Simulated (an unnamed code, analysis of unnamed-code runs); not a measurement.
# Migration in GeSe2O6 (P2_1/c): P_O exchanging with V_O, charge +1, part 4 of 5

Wanted: path and barrier of a jump of P in GeSe2O6 (P2_1/c) at charge +1. The case: P_O exchanging with V_O, in a cell of 36 host atoms with 1 site emptied and P put on another atom's site.

unnamed code; plane-wave PAW DFT, PBEsol; nudged elastic band between two relaxed defect structures at fixed charge in a uniform background.

So far, barrier forward (eV): step 4 (nudged elastic band, charge +1) 0.669.

## Step 5: Single point at the start point, r2SCAN

Three single points with a meta-GGA, at its higher cutoff of 500 eV, show what it does to the barrier on the path found. The start is shown; top and end are run alike.

This step: plane-wave PAW DFT, r2SCAN; single point of a defect supercell on a structure of the PBEsol path.

qp1.start.r2scan/input.yaml

```yaml
crystal:
  lattice:
    - [5.07717925, 6.78733022, -0.00408761]
    - [-5.07717925, 6.78733022, 0.00408761]
    - [-4.9500808, 0.0, 7.32442304]
  atoms:
    - { symbol: Ge, position: [-0.00332497, -0.01023409, 0.0173685] }
    - { symbol: Ge, position: [0.50161553, 0.51037239, -0.00507798] }
[... 1 atom line left out ...]
    - { symbol: Ge, position: [0.74720784, 0.78213573, 0.48883127] }
[... 2 atom lines left out ...]
    - { symbol: Se, position: [0.05259457, 0.28911015, 0.71302227] }
[... 2 atom lines left out ...]
    - { symbol: Se, position: [0.57818536, 0.24193358, 0.81473361] }
[... 3 atom lines left out ...]
    - { symbol: O, position: [0.92752167, 0.22510903, 0.01241151] }
    - { symbol: O, position: [0.02534385, 0.34780653, 0.48869389] }
[... 4 atom lines left out ...]
    - { symbol: O, position: [0.97839049, 0.67471495, 0.50403592] }
[... 1 atom line left out ...]
    - { symbol: O, position: [0.63359123, 0.75595677, 0.28492144] }
[... 1 atom line left out ...]
    - { symbol: P, position: [0.89291024, 0.14057571, 0.69631527] }
[... 1 atom line left out ...]
    - { symbol: O, position: [0.88093061, 0.70107092, 0.73959707] }
[... 2 atom lines left out ...]
    - { symbol: O, position: [0.25579866, 0.95701705, 0.10302654] }
[... 3 atom lines left out ...]
    - { symbol: O, position: [0.74062895, 0.01262868, 0.94345852] }
[... 1 atom line left out ...]
    - { symbol: O, position: [0.70975541, 0.02175359, 0.38825051] }
total_charge: 1
basis:
  ecutwfc: 500
  xc_grid: 2
hamiltonian:
  xc: r2scan
kpoints:
  mp_grid: { grid: [1, 1, 1] }
scf:
  occupations: { method: fixed }
  max_iter: 60
output:
  forces: true
  eigenvalues: true
checkpoint:
  write: "../qp1.start.r2scan.run"
  compress: false
  write_wavefunctions: false
  write_every: 100000
```

Started as:

```bash
$ dft run input.yaml --threads 4 --pin off --max-ram 7536MiB --backend cpu --events-out ev --progress --plain --runs-dir out
```

Numbers of over 12 decimals in the logs are rounded to 6 here.

What it wrote:

```text
[...]
Crystal: 35 atoms, lattice volume = 504.532 Å³
Basis set: ecut = 500 eV, 12823 PW (Γ), exchange–correlation on 128×128×144 points (8 copies of the dense FFT grid, shifted against one another)
Bands: 195, of which v1, the nominal top of the filled ones, is band 160 counted from 1 (159 counted from 0)
Symmetry: 1 space group operations
[...]
k-points: 1
[...]
SCF iter   1: F=—  HF=-74287.907974 eV  |F-HF|=—  |Δ(HF+E_count)|=         —  Δρ=1.54e-2  dr2=1.33e0  dr2_τ=1.84e0  ethr=1.77e-3  ⟨swp⟩=6.0  Hψ=653  notcnv=0  defer=33
[...]
SCF iter   3: F=—  HF=-74288.041221 eV  |F-HF|=—  |Δ(HF+E_count)|=   2.87e-2  Δρ=3.12e-3  dr2=4.14e-2  dr2_τ=2.18e-3  ethr=5.72e-5  ⟨swp⟩=3.0  Hψ=250  notcnv=0  defer=24
[...]
Internal energy: -74288.036011 eV  (E = F + TS)
E sigma→0 (E₀):  -74288.036011 eV
Fermi energy:    5.169916 eV
[...]
--- Forces (eV/Å), atoms counted from 1 ---
  atom   1  Ge    -0.06389389    -0.03583672     0.14756875
  atom   2  Ge     0.00852704    -0.01641377    -0.00313210
  [... 1 atom left out ...]
  atom   4  Ge    -0.00532351     0.09779693    -0.03996663
  [... 2 atoms left out ...]
  atom   7  Se     0.03035250    -0.32057051    -0.20849749
  [... 2 atoms left out ...]
  atom  10  Se    -0.12878859    -0.49702026     0.32399113
  [... 3 atoms left out ...]
  atom  14  O     -0.07678401    -0.06453364     0.34258580
  atom  15  O      0.09397864     0.09944024     0.26819957
  [... 4 atoms left out ...]
  atom  20  O      0.02640585    -0.07468680    -0.33040767
  [... 1 atom left out ...]
  atom  22  O     -0.20381559    -0.17622406     0.06775739
  [... 1 atom left out ...]
  atom  24  P     -0.01675096     0.33841070     0.02881193
  [... 1 atom left out ...]
  atom  26  O      0.09359212     0.28022675    -0.09679543
  [... 9 atoms left out ...]
  max |Σ_I F_I| component: 6.21e-4 eV/Å
--- Band table (eV) ---
[...]
[key lines of the parts left out:]
SCF converged after 11 iterations
Free energy (F): -74288.036011 eV
```

Elapsed: 12 s, on 4 threads of Arm Neoverse N1, shared host; peak memory 0.9 GiB; 44 s of CPU time.

Numbers from this step:

```yaml
free_energy: -74288.0360 eV
```

## Step 6: Barrier from single points, r2SCAN

Analysis of the runs above: barrier from r2SCAN single points on the PBEsol path.

It gives:

```
barrier forward  : 0.7500 eV
barrier backward : 0.4587 eV
end less start   : 0.2914 eV
```

This gives 0.750 eV against the band's 0.669 eV.

## Step 7: Single point at the top of the path, PBEsol

A single point at the top of the band gives the levels near the gap and the populations there.

This step: plane-wave PAW DFT, PBEsol; single point of a defect supercell on a structure of the PBEsol path.

qp1.top.probe/input.yaml

```yaml
crystal:
  lattice:
    - [5.07717925, 6.78733022, -0.00408761]
    - [-5.07717925, 6.78733022, 0.00408761]
    - [-4.9500808, 0.0, 7.32442304]
  atoms:
    - { symbol: Ge, position: [-0.02402104, 0.00923961, 0.00350291] }
    - { symbol: Ge, position: [0.49797927, 0.51721904, 0.00074989] }
[... 1 atom line left out ...]
    - { symbol: Ge, position: [0.74798922, 0.7861143, 0.48066363] }
[... 2 atom lines left out ...]
    - { symbol: Se, position: [0.08456612, 0.16134776, 0.70746818] }
[... 2 atom lines left out ...]
    - { symbol: Se, position: [0.56302833, 0.25650989, 0.82479464] }
[... 3 atom lines left out ...]
    - { symbol: O, position: [0.90913869, 0.23636245, 0.01285433] }
    - { symbol: O, position: [0.04000776, 0.3173745, 0.48822038] }
[... 4 atom lines left out ...]
    - { symbol: O, position: [0.97203949, 0.66654309, 0.49293413] }
[... 3 atom lines left out ...]
    - { symbol: P, position: [0.82178673, 0.26601906, 0.68066137] }
[... 1 atom line left out ...]
    - { symbol: O, position: [0.88090076, 0.70331075, 0.73150603] }
[... 1 atom line left out ...]
    - { symbol: O, position: [0.54725808, 0.38554853, 0.24491624] }
    - { symbol: O, position: [0.2346632, 0.97875752, 0.0826782] }
[... 3 atom lines left out ...]
    - { symbol: O, position: [0.72969034, 0.02630481, 0.94088401] }
[... 1 atom line left out ...]
    - { symbol: O, position: [0.72250193, 0.02423412, 0.3978947] }
total_charge: 1
basis:
  ecutwfc: 420
  xc_grid: 2
hamiltonian:
  xc: pbesol
kpoints:
  mp_grid: { grid: [1, 1, 1] }
scf:
  occupations: { method: fixed }
  max_iter: 60
output:
  forces: true
  eigenvalues: true
  eigenstates: { localisation: true }
  populations: true
  write_density: true
  write_potential: true
  volumetric_format: npy
  elf: true
checkpoint:
  write: "../qp1.top.probe.run"
  compress: false
  write_wavefunctions: false
  write_every: 100000
```

What it wrote:

```text
[...]
Crystal: 35 atoms, lattice volume = 504.532 Å³
Basis set: ecut = 420 eV, 9837 PW (Γ), exchange–correlation on 120×120×120 points (8 copies of the dense FFT grid, shifted against one another)
Bands: 195, of which v1, the nominal top of the filled ones, is band 160 counted from 1 (159 counted from 0)
Symmetry: 1 space group operations
[...]
k-points: 1
[...]
SCF iter   1: F=—  HF=-73470.783394 eV  |F-HF|=—  |Δ(HF+E_count)|=         —  Δρ=1.31e-2  dr2=1.33e0  ethr=1.77e-3  ⟨swp⟩=5.0  Hψ=655  notcnv=0  defer=32
[...]
SCF iter  11: F=-73470.364730 eV  HF=-73470.364730 eV  |F-HF|=4.82e-8  |Δ(HF+E_count)|=   4.37e-7  Δρ=3.83e-6  dr2=9.13e-8  ethr=3.13e-11  ⟨swp⟩=19.0  Hψ=1622  notcnv=0
SCF 1 converged in 11 iterations: F = -73470.364730 eV  dr2 = 9.13e-8
[...]
SCF converged after 11 iterations
Free energy (F): -73470.364730 eV
[...]
atom  15  O     -0.00010276     0.00008697    -0.00022660
  [... 4 atoms left out ...]
  atom  20  O     -0.00001854     0.00009984     0.00002393
  [... 3 atoms left out ...]
  atom  24  P     -0.00006424    -0.00009384    -0.00001714
  [... 1 atom left out ...]
  atom  26  O     -0.00000800     0.00002863     0.00004748
  [... 2 atoms left out ...]
  atom  29  O      0.00004675     0.00008928     0.00001361
  [... 6 atoms left out ...]
  max |Σ_I F_I| component: 1.11e-4 eV/Å
--- Band table (eV) ---
[...]
--- Löwdin populations: 35 sites ---
  site symbol       q [e]
     0     Ge     12.7584
     1     Ge     12.5639
  [... 1 atom left out ...]
     3     Ge     12.5379
  [... 2 atoms left out ...]
     6     Se     15.1797
  [... 2 atoms left out ...]
     9     Se     14.3809
  [... 3 atoms left out ...]
    13      O      6.6787
    14      O      6.6705
  [... 4 atoms left out ...]
    19      O      6.6545
  [... 3 atoms left out ...]
    23      P      4.8596
  [... 1 atom left out ...]
    25      O      6.6562
  [... 2 atoms left out ...]
    28      O      6.6557
  [... 6 atoms left out ...]
  spilling = 0.007249 (of n_electrons = 320.000000)
[key lines of the parts left out:]
Fermi energy:    5.393595 eV
```

The job ended after 7.5 s (4 threads; peak memory 0.67 GiB; 26 s of CPU time).

Numbers from this step:

* free energy: -73470.3647 eV

States next to the filling edge at the first k-point, on the run's own zero (eigenstates.tsv). The participation number counts the atoms that a state is spread over, of 35; bands count from 0.

| spin | band | energy (eV) | occupation | participation | largest share on | share |
| --- | --- | --- | --- | --- | --- | --- |
| both | 154 | 4.465 | 2.00 | 10.1 | O30 | 0.26 |
| both | 155 | 4.506 | 2.00 | 18.1 | O31 | 0.12 |
| both | 156 | 4.613 | 2.00 | 11.2 | O33 | 0.17 |
| both | 157 | 4.906 | 2.00 | 11.3 | O15 | 0.17 |
| both | 158 | 5.124 | 2.00 | 8.6 | P24 | 0.23 |
| both | 159 | 5.394 | 2.00 | 8.4 | P24 | 0.27 |
| both | 160 | 7.344 | 0.00 | 3.7 | P24 | 0.44 |
| both | 161 | 8.199 | 0.00 | 22.2 | Ge1 | 0.10 |
| both | 162 | 9.063 | 0.00 | 15.4 | Se8 | 0.15 |
| both | 163 | 9.242 | 0.00 | 19.0 | P24 | 0.10 |
| both | 164 | 9.289 | 0.00 | 13.4 | Se11 | 0.21 |

Under PBEsol at the zone centre alone, the highest filled state is spread over 8 of 35 atoms, and the lowest empty one, 1.95 eV above it, is spread over 4 of 35 atoms.

Valence electrons by atom (Löwdin), nearest atoms first, with the excess over far atoms of the same element, which can also hold differences between inequivalent host sites (the log counts sites from 0):

| atom | distance from the centre (Å) | electrons | excess |
| --- | --- | --- | --- |
| P24 | 0.65 | 4.860 | - |
| Se7 | 1.80 | 15.180 | 0.820 |
| O15 | 2.53 | 6.670 | 0.004 |
| O14 | 2.74 | 6.679 | 0.013 |
| Ge1 | 2.83 | 12.758 | 0.197 |
| Se10 | 3.36 | 14.381 | 0.021 |
| O20 | 3.37 | 6.655 | -0.012 |
| O29 | 3.41 | 6.656 | -0.010 |

ELF in the ac plane at fractional y = 0.319, through the centre, with atoms of Ge and Se and O and P within 0.45 Å of it. It is the smooth field of the valence electrons, not physical close to the nuclei.

Ten even steps from '_' (0.00) to '@' (0.95), each cell a mean:
```
--________________::##%%######==..__--##%%%%%%##
..________________--##%%##**==::..__==%%%%%%##++
__________________..==++**++++++--..::++**++--..
__..________________::++**##%%%%++..__......____
------..______....::--****##@@@@++....::----::--
****++::____::++++====**%%@@@@%%--::**####**++++
##**++::__..++####++==**%%@@%%==--##@@##**######
**++--..__..**%%##++--==####==::**@@%%--==######
==--::..__..==****--....::::..==@@@@##==**##**++
==++++==....::--::..________..**@@@@@@%%##**==::
######**--....::..____________++%%@@@@%%**--..==
##++####--............::::..__::++####++::__::##
**++##++::____....::==++--..______..::..__..++%%
%%##**--..__..::::--++++::________________::##%%
**==::::::::::..::====::....--++==..______..==**
....--++++--......::::..::++##%%##==________....
::==##%%%%++..__..::--==**##%%%%##--____::------
++##**++##**::__::==++**####%%%%++..__::==****++
####++**%%**....++********####++::__..--****++++
**##%%%%%%--__--####++======--..____::==**====++
--++####++..__--++++--........______::==++++====
....----..____..........::====--..__..--==++==::
..__________________..++####%%**::____::==++++--
::__________________++%%####%%**..__..==**####**
```
Columns run along a (8.5 Å), rows up along c (8.8 Å). Atoms in or near the plane, at fractional coordinates: Ge at (0.26, 0.48), Se at (0.93, 0.21), Se at (0.56, 0.82), O at (0.04, 0.49), O at (0.55, 0.01), O at (0.12, 0.24), P at (0.82, 0.68).

Electrostatic potential energy in the ac plane at fractional y = 0.319, through the centre, with atoms of Ge and Se and O and P within 0.45 Å of it. With pseudopotentials it is smooth inside the atoms' cores, unlike the true potential.

Ten even steps from '0' (-34 eV) to '9' (13 eV), each cell a mean:
```
999999999983005899985479
999999999996357889997899
999999999987545689999999
999999999985344589999999
999999999863454589988899
999999999853444788866789
889999998864447887411578
888999988887788885000378
788999988888899973001588
778898888899999975125788
523786557899999987678888
001652235899999998899996
002520025899999999999994
236520137899999999999996
888632468999999999999999
888766788888887899999998
885348898876632699998877
640018998644312799987544
410039987544546899874443
542489988656788999853553
788999998878888998853434
899999999888888899864457
999999999998535899887778
999999999995003899987579
```
Columns run along a (8.5 Å; values clipped at the 3rd and 97th percentile), rows up along c (8.8 Å). Atoms in or near the plane, at fractional coordinates: Ge at (0.26, 0.48), Se at (0.93, 0.21), Se at (0.56, 0.82), O at (0.04, 0.49), O at (0.55, 0.01), O at (0.12, 0.24), P at (0.82, 0.68).

Valence density in the ac plane at fractional y = 0.319, through the centre, with atoms of Ge and Se and O and P within 0.45 Å of it. It is the smooth field of the valence electrons, not physical close to the nuclei.

Values in units of 1e0 e/Å³, 13 rows by 16 columns, each cell a mean:
```
0.0 0.0 0.0 0.0 0.0 0.0 0.2 1.5 3.3 1.4 0.3 0.1 0.3 1.1 1.2 0.3
0.0 0.0 0.0 0.0 0.0 0.0 0.1 0.5 1.3 1.3 0.4 0.1 0.2 0.3 0.2 0.1
0.1 0.0 0.0 0.0 0.0 0.1 0.3 1.1 5.5 3.5 0.5 0.1 0.1 0.2 0.2 0.1
0.2 0.1 0.1 0.1 0.2 0.5 0.5 0.8 1.4 0.7 0.2 0.3 0.5 0.5 0.4 0.3
0.3 0.3 0.1 0.1 0.4 0.6 0.3 0.2 0.1 0.1 0.2 0.6 0.6 0.6 0.5 0.3
1.4 1.6 0.5 0.3 0.4 0.3 0.1 0.1 0.0 0.0 0.1 0.4 0.5 0.4 0.2 0.4
5.7 4.2 1.0 2.7 3.9 0.6 0.2 0.2 0.1 0.0 0.1 0.1 0.1 0.1 0.1 1.3
2.0 0.9 0.6 2.8 2.0 0.3 0.3 0.3 0.1 0.1 0.1 0.1 0.0 0.0 0.1 0.9
0.2 0.5 1.0 0.7 0.2 0.1 0.2 0.3 0.6 1.3 0.7 0.1 0.0 0.0 0.1 0.2
0.9 3.6 4.9 1.1 0.1 0.1 0.4 0.8 1.8 2.5 0.8 0.1 0.1 0.3 1.2 1.2
1.2 3.1 2.5 0.3 0.1 0.2 0.5 0.6 0.7 0.5 0.2 0.1 0.3 1.5 6.7 3.4
0.2 0.2 0.1 0.0 0.0 0.1 0.2 0.2 0.4 0.4 0.2 0.1 0.3 0.9 1.5 0.6
0.1 0.0 0.0 0.0 0.0 0.0 0.1 0.8 3.2 2.4 0.4 0.1 0.2 0.7 1.1 0.5
```
Columns run along a (8.5 Å), rows up along c (8.8 Å). Atoms in or near the plane, at fractional coordinates: Ge at (0.26, 0.48), Se at (0.93, 0.21), Se at (0.56, 0.82), O at (0.04, 0.49), O at (0.55, 0.01), O at (0.12, 0.24), P at (0.82, 0.68).

The distance between the highest filled and the lowest empty level goes from 1.63 eV at the start to 1.95 eV at the top.

[end of part 4 of 5]

[Logs are printed without paths, hosts, clocks, repeated set-up lines and the standing remarks that a program may print on its own settings, such as how far it seeks lower states.]

[Hosts, paths, dates, database ids (printed as entryN), source tags and the programs' standing remarks are cut or masked in the printed files.]
